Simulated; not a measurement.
# Simulated STM of Ta(100)-c(2x2)-Pb, hollow site, part 2 of 3

What would an STM show on Ta(100)-c(2x2)-Pb, hollow site at several biases?

Plane-wave DFT, PBEsol, built-in PAW (the session's first sound run).

So far, work function, upper face (eV): step 2 (relaxation) 4.56.

### Step 3. Band densities for the images

This step: plane-wave DFT, PBEsol, built-in PAW; Tersoff-Hamann images.

In the Tersoff-Hamann model the current follows the density of the states between the Fermi level and the bias, at the tip's place. That density is a faint tail, so the mesh is dense, empty bands are added and converged tightly, and narrow windows give the spectrum.

Input file input.yaml:

```yaml
crystal:
  lattice:
    - [4.6810468915, 0.0, 0.0]
    - [0.0, 4.6810468915, 0.0]
    - [0.0, 0.0, 25.835169068]
  atoms:
    - { symbol: Ta, position: [0.0, 0.0, 0.3290088785] }
    - { symbol: Ta, position: [0.5, 0.5, 0.3290088785] }
    - { symbol: Ta, position: [0.0, 0.5, 0.3930688424] }
    - { symbol: Ta, position: [0.5, 0.0, 0.3930688424] }
    - { symbol: Ta, position: [0.0, 0.0, 0.4552918654] }
    - { symbol: Ta, position: [0.5, 0.5, 0.4552918654] }
    - { symbol: Ta, position: [0.0, 0.5, 0.5184709789] }
    - { symbol: Ta, position: [0.5, 0.0, 0.5197072432] }
    - { symbol: Ta, position: [0.0, 0.0, 0.5773761249] }
    - { symbol: Ta, position: [0.5, 0.5, 0.5773761249] }
    - { symbol: Pb, position: [0.5, 0.0, 0.6458269281] }
kpoints:
  mp_grid: { grid: [14, 14, 1] }
hamiltonian:
  xc: pbesol
scf:
  occupations: { method: fermi_dirac, width: 0.05 }
  convergence: { dr2_threshold: 1.0e-09 }
  n_extra_bands: 23
efield:
  axis: 3
  dipole_correction: true
  ramp_position: 0.97
  ramp_width: 0.06
output:
  band_densities:
    - { e_range: [-0.3, 0] }
    - { e_range: [-1.0, 0] }
    - { e_range: [-2.0, 0] }
    - { e_range: [0, 0.3] }
    - { e_range: [0, 1.0] }
    - { e_range: [0, 2.0] }
    - { e_range: [-2.0, -1.8] }
    - { e_range: [-1.8, -1.6] }
    - { e_range: [-1.6, -1.4] }
    - { e_range: [-1.4, -1.2] }
    - { e_range: [-1.2, -1.0] }
    - { e_range: [-1.0, -0.8] }
    - { e_range: [-0.8, -0.6] }
    - { e_range: [-0.6, -0.4] }
    - { e_range: [-0.4, -0.2] }
    - { e_range: [-0.2, 0.0] }
    - { e_range: [0.0, 0.2] }
    - { e_range: [0.2, 0.4] }
    - { e_range: [0.4, 0.6] }
    - { e_range: [0.6, 0.8] }
    - { e_range: [0.8, 1.0] }
    - { e_range: [1.0, 1.2] }
    - { e_range: [1.2, 1.4] }
    - { e_range: [1.4, 1.6] }
    - { e_range: [1.6, 1.8] }
    - { e_range: [1.8, 2.0] }
  band_residual_tolerance: 0.0001
  dos: { projected: true, e_range: [-5, 4] }
  write_potential: true
  write_density: true
  volumetric_format: npy
```

Run with:

```sh
dft run input.yaml --threads 4 --pin off --max-ram 6144MiB --backend cpu --events-out ev --progress --plain --runs-dir out
```

Numbers of over 12 decimals in the logs are rounded to 6 here.

Log:

```text
[...]
Crystal: 11 atoms, lattice volume = 566.105 Å³
Basis set: ecut = 420 eV, 11039 PW (Γ)
Bands: 95, of which v1, the nominal top of the filled ones, is band 72 counted from 1 (71 counted from 0)
Symmetry: 8 space group operations
[...]
k-points: 36 of 196
[...]
SCF iter   1: F=—  HF=-109813.170050 eV  |F-HF|=—  |Δ(HF+E_count)|=         —  Δρ=6.86e-3  dr2=5.12e0  ethr=1.77e-3  p=-0.054 e·Å  D=-1.74e-2 V/Å  ΔV_dip=0.45 eV  dr2_dipole=1.30e0  V_vac-E_F(+/−)=4.74/4.29 eV  ⟨swp⟩=8.8  Hψ=17430  notcnv=0  defer=79
[...]
SCF iter  10: F=-109813.021543 eV  HF=-109813.021543 eV  |F-HF|=7.28e-11  |Δ(HF+E_count)|=   2.36e-9  Δρ=1.94e-7  dr2=8.77e-10  ethr=1.00e-12  p=-0.061 e·Å  D=-1.95e-2 V/Å  ΔV_dip=0.50 eV  dr2_dipole=6.33e-11  V_vac-E_F(+/−)=4.59/4.09 eV  ⟨swp⟩=20.2  Hψ=16689  notcnv=0
SCF 1 converged in 10 iterations: F = -109813.021543 eV  dr2 = 8.77e-10
[...]
WARN: The output density's exchange-correlation potential varies sharply where the density is thin. Do not read a vacuum level from v_tot or v_xc, or from such a field of the output density. On a cell that repeats whose density bears no net charge and no dipole along the vacuum's axis use v_es (v_loc + v_h of the components); under efield.dipole_correction with no amplitude use v_es + v_field, which holds any externa [...]
SCF converged after 10 iterations
Free energy (F): -109813.021543 eV
[...]
Internal energy: -109812.944808 eV  (E = F + TS)
E sigma→0 (E₀):  -109812.983175 eV
Entropy (-TS):   -0.076735 eV (-6.976 meV/atom)
Fermi energy:    3.834456 eV
Dipole field:    D = -0.019514 V/Å  (p = -0.061049 e·Å, saw-weighted, corrected)
Work function:   Φ+ = 4.5910 eV   Φ− = 4.0868 eV
[...]
--- Band table (eV; the first three rows and the last of 36) ---
  k-point 0: bands = [... 68 lower, 4.3215, 4.3215, 4.4587, 4.4587, 4.4649, 4.5937, 4.5937, 4.8644, ... 19 higher]
  k-point 1: bands = [... 68 lower, 4.1778, 4.2739, 4.3840, 4.3904, 4.4101, 4.4446, 4.5949, 4.8866, ... 19 higher]
  k-point 2: bands = [... 68 lower, 3.9284, 4.0323, 4.0927, 4.1974, 4.2078, 4.3557, 4.6120, 4.7859, ... 19 higher]
  k-point 35: bands = [... 68 lower, 3.4258, 3.4830, 3.5645, 3.5645, 4.2629, 4.2898, 4.2898, 4.3815, ... 19 higher]
--- Band densities, each state counted as filled ---
  window                                       electrons  max residual (eV)  cut levels
  e_range: [-0.3, 0]                            3.377551             3.7e-6           0
  e_range: [-1, 0]                             14.602041             3.7e-6           0
  e_range: [-2, 0]                             29.214286             3.7e-6           0
  e_range: [0, 0.3]                             2.816327             4.2e-5           0
  e_range: [0, 1]                              11.979592             4.9e-5           0
  e_range: [0, 2]                              20.163265             4.9e-5           0
  e_range: [-2, -1.8]                           1.836735             2.7e-6           0
  e_range: [-1.8, -1.6]                         2.265306             2.9e-6           0
  e_range: [-1.6, -1.4]                         3.632653             3.1e-6           0
  e_range: [-1.4, -1.2]                         3.306122             3.1e-6           0
  e_range: [-1.2, -1]                           3.571429             3.0e-6           0
  e_range: [-1, -0.8]                           3.142857             3.0e-6           0
  e_range: [-0.8, -0.6]                         3.061224             3.0e-6           0
  e_range: [-0.6, -0.4]                         3.520408             3.0e-6           1
  e_range: [-0.4, -0.2]                         2.540816             2.9e-6           1
  e_range: [-0.2, 0]                            2.336735             3.7e-6           0
  e_range: [0, 0.2]                             1.877551             4.2e-5           0
  e_range: [0.2, 0.4]                           2.653061             4.9e-5           0
  e_range: [0.4, 0.6]                           2.714286             4.7e-5           0
  e_range: [0.6, 0.8]                           3.132653             3.5e-5           0
  e_range: [0.8, 1]                             1.602041             3.2e-5           0
  e_range: [1, 1.2]                             1.163265             2.7e-5           0
  e_range: [1.2, 1.4]                           1.683673             2.8e-5           0
  e_range: [1.4, 1.6]                           1.469388             2.8e-5           0
  e_range: [1.6, 1.8]                           1.714286             3.4e-5           0
  e_range: [1.8, 2]                             2.153061             3.4e-5           0
```

The job ended after 98 s (4 threads of Arm Neoverse V1, shared host; peak memory 2.5 GiB; 6.4 min of CPU time).

This step gave:

```
energy at zero smearing        : -109812.9832 eV
work function, upper face      : 4.591 eV
work function, lower face      : 4.087 eV
dipole along the normal        : -0.06105 e·Å
decay constant at -0.3 V       : 1.275 Å⁻¹
decay constant at -1 V         : 1.299 Å⁻¹
decay constant at -2 V         : 1.317 Å⁻¹
decay constant at +0.3 V       : 1.244 Å⁻¹
decay constant at +1 V         : 1.176 Å⁻¹
decay constant at +2 V         : 0.9428 Å⁻¹
step between the vacuum levels : 0.5041 eV
```

Tip height over the top atom over a1 and a2. Constant current at the density 4.498e-07 e/Å^3, sample bias +0.3 V.

Values in Å, 16 rows by 16 columns:
```
4.41 4.43 4.48 4.55 4.61 4.67 4.71 4.73 4.74 4.73 4.71 4.67 4.61 4.55 4.48 4.43
4.39 4.41 4.46 4.53 4.59 4.64 4.68 4.71 4.71 4.71 4.68 4.64 4.59 4.53 4.46 4.41
4.35 4.37 4.42 4.49 4.55 4.60 4.64 4.67 4.67 4.67 4.64 4.60 4.55 4.49 4.42 4.37
4.31 4.33 4.38 4.44 4.50 4.55 4.59 4.61 4.62 4.61 4.59 4.55 4.50 4.44 4.38 4.33
4.25 4.27 4.32 4.38 4.44 4.49 4.53 4.55 4.56 4.55 4.53 4.49 4.44 4.38 4.32 4.27
4.20 4.22 4.26 4.32 4.38 4.42 4.46 4.48 4.49 4.48 4.46 4.42 4.38 4.32 4.26 4.22
4.16 4.17 4.22 4.27 4.33 4.37 4.41 4.43 4.44 4.43 4.41 4.37 4.33 4.27 4.22 4.17
4.14 4.16 4.20 4.25 4.31 4.35 4.39 4.41 4.42 4.41 4.39 4.35 4.31 4.25 4.20 4.16
4.16 4.17 4.22 4.27 4.33 4.37 4.41 4.43 4.44 4.43 4.41 4.37 4.33 4.27 4.22 4.17
4.20 4.22 4.26 4.32 4.38 4.42 4.46 4.48 4.49 4.48 4.46 4.42 4.38 4.32 4.26 4.22
4.25 4.27 4.32 4.38 4.44 4.49 4.53 4.55 4.56 4.55 4.53 4.49 4.44 4.38 4.32 4.27
4.31 4.33 4.38 4.44 4.50 4.55 4.59 4.61 4.62 4.61 4.59 4.55 4.50 4.44 4.38 4.33
4.35 4.37 4.42 4.49 4.55 4.60 4.64 4.67 4.67 4.67 4.64 4.60 4.55 4.49 4.42 4.37
4.39 4.41 4.46 4.53 4.59 4.64 4.68 4.71 4.71 4.71 4.68 4.64 4.59 4.53 4.46 4.41
4.41 4.43 4.48 4.55 4.61 4.67 4.71 4.73 4.74 4.73 4.71 4.67 4.61 4.55 4.48 4.43
4.42 4.44 4.49 4.56 4.62 4.67 4.71 4.74 4.75 4.74 4.71 4.67 4.62 4.56 4.49 4.44
```
Columns: a1 from 0 to 0.938; rows upwards: a2 from 0 to 0.938.

Tip height over the top atom over a1 and a2. Constant current at the density 2.525e-06 e/Å^3, sample bias +1 V.

Values in Å, 16 rows by 16 columns:
```
4.41 4.43 4.49 4.56 4.63 4.69 4.73 4.76 4.76 4.76 4.73 4.69 4.63 4.56 4.49 4.43
4.38 4.40 4.46 4.53 4.60 4.66 4.70 4.73 4.74 4.73 4.70 4.66 4.60 4.53 4.46 4.40
4.33 4.35 4.41 4.49 4.56 4.62 4.66 4.69 4.70 4.69 4.66 4.62 4.56 4.49 4.41 4.35
4.26 4.28 4.34 4.42 4.50 4.56 4.60 4.63 4.64 4.63 4.60 4.56 4.50 4.42 4.34 4.28
4.17 4.20 4.26 4.34 4.42 4.49 4.53 4.56 4.57 4.56 4.53 4.49 4.42 4.34 4.26 4.20
4.08 4.11 4.18 4.26 4.34 4.41 4.46 4.49 4.50 4.49 4.46 4.41 4.34 4.26 4.18 4.11
4.00 4.03 4.11 4.20 4.28 4.35 4.40 4.43 4.45 4.43 4.40 4.35 4.28 4.20 4.11 4.03
3.96 4.00 4.08 4.17 4.26 4.33 4.38 4.41 4.42 4.41 4.38 4.33 4.26 4.17 4.08 4.00
4.00 4.03 4.11 4.20 4.28 4.35 4.40 4.43 4.45 4.43 4.40 4.35 4.28 4.20 4.11 4.03
4.08 4.11 4.18 4.26 4.34 4.41 4.46 4.49 4.50 4.49 4.46 4.41 4.34 4.26 4.18 4.11
4.17 4.20 4.26 4.34 4.42 4.49 4.53 4.56 4.57 4.56 4.53 4.49 4.42 4.34 4.26 4.20
4.26 4.28 4.34 4.42 4.50 4.56 4.60 4.63 4.64 4.63 4.60 4.56 4.50 4.42 4.34 4.28
4.33 4.35 4.41 4.49 4.56 4.62 4.66 4.69 4.70 4.69 4.66 4.62 4.56 4.49 4.41 4.35
4.38 4.40 4.46 4.53 4.60 4.66 4.70 4.73 4.74 4.73 4.70 4.66 4.60 4.53 4.46 4.40
4.41 4.43 4.49 4.56 4.63 4.69 4.73 4.76 4.76 4.76 4.73 4.69 4.63 4.56 4.49 4.43
4.42 4.45 4.50 4.57 4.64 4.70 4.74 4.76 4.77 4.76 4.74 4.70 4.64 4.57 4.50 4.45
```
Columns: a1 from 0 to 0.938; rows upwards: a2 from 0 to 0.938.

Tip height over the top atom over a1 and a2. Constant current at the density 3.059e-05 e/Å^3, sample bias +2 V.

Values in Å, 16 rows by 16 columns:
```
4.42 4.44 4.49 4.56 4.63 4.68 4.73 4.75 4.76 4.75 4.73 4.68 4.63 4.56 4.49 4.44
4.39 4.41 4.46 4.53 4.60 4.66 4.70 4.73 4.74 4.73 4.70 4.66 4.60 4.53 4.46 4.41
4.34 4.36 4.41 4.48 4.55 4.61 4.66 4.68 4.69 4.68 4.66 4.61 4.55 4.48 4.41 4.36
4.27 4.29 4.35 4.42 4.49 4.55 4.60 4.63 4.64 4.63 4.60 4.55 4.49 4.42 4.35 4.29
4.20 4.22 4.28 4.35 4.42 4.48 4.53 4.56 4.57 4.56 4.53 4.48 4.42 4.35 4.28 4.22
4.12 4.14 4.20 4.28 4.35 4.41 4.46 4.49 4.50 4.49 4.46 4.41 4.35 4.28 4.20 4.14
4.06 4.08 4.14 4.22 4.29 4.36 4.41 4.44 4.45 4.44 4.41 4.36 4.29 4.22 4.14 4.08
4.03 4.06 4.12 4.20 4.27 4.34 4.39 4.42 4.42 4.42 4.39 4.34 4.27 4.20 4.12 4.06
4.06 4.08 4.14 4.22 4.29 4.36 4.41 4.44 4.45 4.44 4.41 4.36 4.29 4.22 4.14 4.08
4.12 4.14 4.20 4.28 4.35 4.41 4.46 4.49 4.50 4.49 4.46 4.41 4.35 4.28 4.20 4.14
4.20 4.22 4.28 4.35 4.42 4.48 4.53 4.56 4.57 4.56 4.53 4.48 4.42 4.35 4.28 4.22
4.27 4.29 4.35 4.42 4.49 4.55 4.60 4.63 4.64 4.63 4.60 4.55 4.49 4.42 4.35 4.29
4.34 4.36 4.41 4.48 4.55 4.61 4.66 4.68 4.69 4.68 4.66 4.61 4.55 4.48 4.41 4.36
4.39 4.41 4.46 4.53 4.60 4.66 4.70 4.73 4.74 4.73 4.70 4.66 4.60 4.53 4.46 4.41
4.42 4.44 4.49 4.56 4.63 4.68 4.73 4.75 4.76 4.75 4.73 4.68 4.63 4.56 4.49 4.44
4.42 4.45 4.50 4.57 4.64 4.69 4.74 4.76 4.77 4.76 4.74 4.69 4.64 4.57 4.50 4.45
```
Columns: a1 from 0 to 0.938; rows upwards: a2 from 0 to 0.938.

Tip height over the top atom over a1 and a2. Constant current at the density 1.486e-04 e/Å^3, sample bias -1 V.

Values in Å, 16 rows by 16 columns:
```
2.85 2.88 2.96 3.06 3.14 3.21 3.27 3.30 3.31 3.30 3.27 3.21 3.14 3.06 2.96 2.88
2.82 2.85 2.93 3.02 3.11 3.18 3.23 3.27 3.28 3.27 3.23 3.18 3.11 3.02 2.93 2.85
2.76 2.79 2.87 2.97 3.06 3.13 3.18 3.21 3.23 3.21 3.18 3.13 3.06 2.97 2.87 2.79
2.68 2.72 2.80 2.89 2.98 3.06 3.11 3.14 3.15 3.14 3.11 3.06 2.98 2.89 2.80 2.72
2.59 2.62 2.71 2.80 2.89 2.97 3.02 3.06 3.07 3.06 3.02 2.97 2.89 2.80 2.71 2.62
2.50 2.53 2.61 2.71 2.80 2.87 2.93 2.96 2.97 2.96 2.93 2.87 2.80 2.71 2.61 2.53
2.42 2.45 2.53 2.62 2.72 2.79 2.85 2.88 2.89 2.88 2.85 2.79 2.72 2.62 2.53 2.45
2.39 2.42 2.50 2.59 2.68 2.76 2.82 2.85 2.86 2.85 2.82 2.76 2.68 2.59 2.50 2.42
2.42 2.45 2.53 2.62 2.72 2.79 2.85 2.88 2.89 2.88 2.85 2.79 2.72 2.62 2.53 2.45
2.50 2.53 2.61 2.71 2.80 2.87 2.93 2.96 2.97 2.96 2.93 2.87 2.80 2.71 2.61 2.53
2.59 2.62 2.71 2.80 2.89 2.97 3.02 3.06 3.07 3.06 3.02 2.97 2.89 2.80 2.71 2.62
2.68 2.72 2.80 2.89 2.98 3.06 3.11 3.14 3.15 3.14 3.11 3.06 2.98 2.89 2.80 2.72
2.76 2.79 2.87 2.97 3.06 3.13 3.18 3.21 3.23 3.21 3.18 3.13 3.06 2.97 2.87 2.79
2.82 2.85 2.93 3.02 3.11 3.18 3.23 3.27 3.28 3.27 3.23 3.18 3.11 3.02 2.93 2.85
2.85 2.88 2.96 3.06 3.14 3.21 3.27 3.30 3.31 3.30 3.27 3.21 3.14 3.06 2.96 2.88
2.86 2.89 2.97 3.07 3.15 3.23 3.28 3.31 3.32 3.31 3.28 3.23 3.15 3.07 2.97 2.89
```
Columns: a1 from 0 to 0.938; rows upwards: a2 from 0 to 0.938.

Density over a1 and a2. Constant height 4.5 Å over the top atom, sample bias +2 V.

Values in units of 1e-5 e/Å³, 16 rows by 16 columns:
```
2.6 2.7 3.0 3.4 3.9 4.5 4.9 5.2 5.3 5.2 4.9 4.5 3.9 3.4 3.0 2.7
2.5 2.6 2.9 3.2 3.7 4.2 4.6 4.9 5.0 4.9 4.6 4.2 3.7 3.2 2.9 2.6
2.3 2.4 2.6 3.0 3.4 3.8 4.2 4.5 4.5 4.5 4.2 3.8 3.4 3.0 2.6 2.4
2.1 2.2 2.4 2.7 3.0 3.4 3.7 3.9 4.0 3.9 3.7 3.4 3.0 2.7 2.4 2.2
1.9 2.0 2.1 2.4 2.7 3.0 3.2 3.4 3.5 3.4 3.2 3.0 2.7 2.4 2.1 2.0
1.7 1.8 1.9 2.1 2.4 2.6 2.9 3.0 3.1 3.0 2.9 2.6 2.4 2.1 1.9 1.8
1.6 1.6 1.8 2.0 2.2 2.4 2.6 2.7 2.8 2.7 2.6 2.4 2.2 2.0 1.8 1.6
1.6 1.6 1.7 1.9 2.1 2.3 2.5 2.6 2.7 2.6 2.5 2.3 2.1 1.9 1.7 1.6
1.6 1.6 1.8 2.0 2.2 2.4 2.6 2.7 2.8 2.7 2.6 2.4 2.2 2.0 1.8 1.6
1.7 1.8 1.9 2.1 2.4 2.6 2.9 3.0 3.1 3.0 2.9 2.6 2.4 2.1 1.9 1.8
1.9 2.0 2.1 2.4 2.7 3.0 3.2 3.4 3.5 3.4 3.2 3.0 2.7 2.4 2.1 2.0
2.1 2.2 2.4 2.7 3.0 3.4 3.7 3.9 4.0 3.9 3.7 3.4 3.0 2.7 2.4 2.2
2.3 2.4 2.6 3.0 3.4 3.8 4.2 4.5 4.5 4.5 4.2 3.8 3.4 3.0 2.6 2.4
2.5 2.6 2.9 3.2 3.7 4.2 4.6 4.9 5.0 4.9 4.6 4.2 3.7 3.2 2.9 2.6
2.6 2.7 3.0 3.4 3.9 4.5 4.9 5.2 5.3 5.2 4.9 4.5 3.9 3.4 3.0 2.7
2.7 2.8 3.1 3.5 4.0 4.5 5.0 5.3 5.5 5.3 5.0 4.5 4.0 3.5 3.1 2.8
```
Columns: a1 from 0 to 0.938; rows upwards: a2 from 0 to 0.938.

The local density of states 4 A over the top atom by energy, zero at the Fermi level; values in e/(Å³ eV):

```
energy (eV)  mean over the cell  over Pb (atom 11)  over Ta (atom 9)
      -1.90              8.8e-6             1.7e-5            7.4e-6
      -1.70              5.6e-6             1.2e-5            4.4e-6
      -1.50              5.8e-6             1.3e-5            4.5e-6
      -1.30              5.9e-6             1.4e-5            4.3e-6
      -1.10              6.4e-6             1.5e-5            4.7e-6
      -0.90              8.1e-6             1.6e-5            7.0e-6
      -0.70              9.1e-6             1.6e-5            8.6e-6
      -0.50              1.6e-5             3.0e-5            1.3e-5
      -0.30              1.4e-5             3.0e-5            1.0e-5
      -0.10              9.5e-6             1.9e-5            7.6e-6
       0.10              5.8e-6             1.2e-5            4.5e-6
       0.30              6.6e-6             1.2e-5            6.4e-6
       0.50              6.8e-6             1.4e-5            5.9e-6
       0.70              1.0e-5             2.5e-5            7.9e-6
       0.90              1.1e-5             2.7e-5            7.8e-6
       1.10              9.6e-6             2.3e-5            7.7e-6
       1.30              2.1e-5             5.1e-5            1.5e-5
       1.50              4.4e-5             9.5e-5            3.5e-5
       1.70              1.0e-4             2.0e-4            8.2e-5
       1.90              1.8e-4             3.5e-4            1.5e-4
```

States from 0 to 0.3 eV. The planar mean of the window's density by height over the top atom:

```
height over the top atom (Å)  planar mean of the window's density (e/Å³)
                        1.50                                      6.8e-4
                        1.75                                      3.9e-4
                        2.00                                      2.2e-4
                        2.25                                      1.2e-4
                        2.50                                      6.4e-5
                        2.75                                      3.5e-5
                        3.00                                      1.9e-5
                        3.25                                      1.0e-5
                        3.50                                      5.4e-6
                        3.75                                      2.9e-6
                        4.00                                      1.6e-6
                        4.25                                      8.4e-7
                        4.50                                      4.5e-7
                        4.75                                      2.4e-7
                        5.00                                      1.3e-7
                        5.25                                      7.0e-8
                        5.50                                      3.8e-8
                        5.75                                      2.0e-8
                        6.00                                      1.1e-8
                        6.25                                      5.9e-9
                        6.50                                      3.2e-9
                        6.75                                      1.7e-9
                        7.00                                     8.5e-10
                        7.25                                     4.1e-10
```

Projected DOS per atom over height of the atomic layer and energy from the Fermi level. Layers: Ta2 Ta2 Ta2 Ta2 Ta2 Pb from below.

Ten even steps from '_' (0.08 states/eV) to '@' (3.28 states/eV), each cell a mean:
```
..------::__
..--====::__
..::::..____
........::__
++::::..--..
--....__--..
--__..__--..
==..__..==__
@@::....::..
--::..::::..
==::----====
==::==--====
++--++==++..
========--..
::::__..::..
..::..::..__
::--::--::..
::::::::..__
::::::::::..
__..::..____
__......____
____________
```
Columns: height of the atomic layer (Å) from 8.5 to 16.7 (not evenly spaced); rows upwards: energy from the Fermi level (eV) from -4.97 to 3.92.

Band density in the ca plane at fractional y = 0.000, with atoms of Ta and Pb within 0.2 Å of it.

Ten steps, logarithmic in the rise over the least value, from '0' (0.000 Å⁻³) to '9' (0.058 Å⁻³), each cell a mean:
```
88898754588887777789997654332100000000000000
79997655678887777789987665443210000000000000
67887666677677777778877766654210000000000000
56777877776667888877666656665321000000000000
45567988876667888876665466565421000000000000
44555887755656788755553577566421000000000000
44557888866666888865554477565421000000000000
55677888876667888876666445665421000000000000
67777766776667777777777666654321000000000000
78987655677777777788887666543210000000000000
89998655688887777799997655432100000000000000
88899754588776777788887544322100000000000000
```
Columns run along c (16.0 Å, from fractional 0.30 to 0.92 of the cell), rows up along a (4.7 Å). Atoms in or near the plane, at fractional coordinates: Ta at (0.33, 0.00), Ta at (0.39, 0.50), Ta at (0.46, 0.00), Ta at (0.52, 0.50), Ta at (0.58, 0.00), Pb at (0.65, 0.50).

Band density in the ca plane at fractional y = 0.000, with atoms of Ta and Pb within 0.2 Å of it.

Ten steps, logarithmic in the rise over the least value, from '0' (0.00 Å⁻³) to '9' (0.22 Å⁻³), each cell a mean:
```
99899766689897777899998765432100000000000000
88988766789998777899998776543210000000000000
67777777788777777777888877654310000000000000
56677888877777888877777766765321000000000000
55567998876667899976665477665421000000000000
45556887766666788865553688566421000000000000
45556888866667888876654588565421000000000000
55667888877677899876666556665421000000000000
56777777777777777777778777764321000000000000
78887767788887777788888876653210000000000000
89998766789998777899998765542110000000000000
98899866688887777898898665432100000000000000
```
Columns run along c (16.0 Å, from fractional 0.30 to 0.92 of the cell), rows up along a (4.7 Å). Atoms in or near the plane, at fractional coordinates: Ta at (0.33, 0.00), Ta at (0.39, 0.50), Ta at (0.46, 0.00), Ta at (0.52, 0.50), Ta at (0.58, 0.00), Pb at (0.65, 0.50).

(Part 2 of 3 ends here.)

[Logs are printed without paths, hosts, clocks, repeated set-up lines and the standing remarks that a program may print on its own settings, such as how far it seeks lower states.]

[Hosts, paths, dates, database ids (printed as entryN), source tags and the programs' standing remarks are cut or masked in the printed files.]
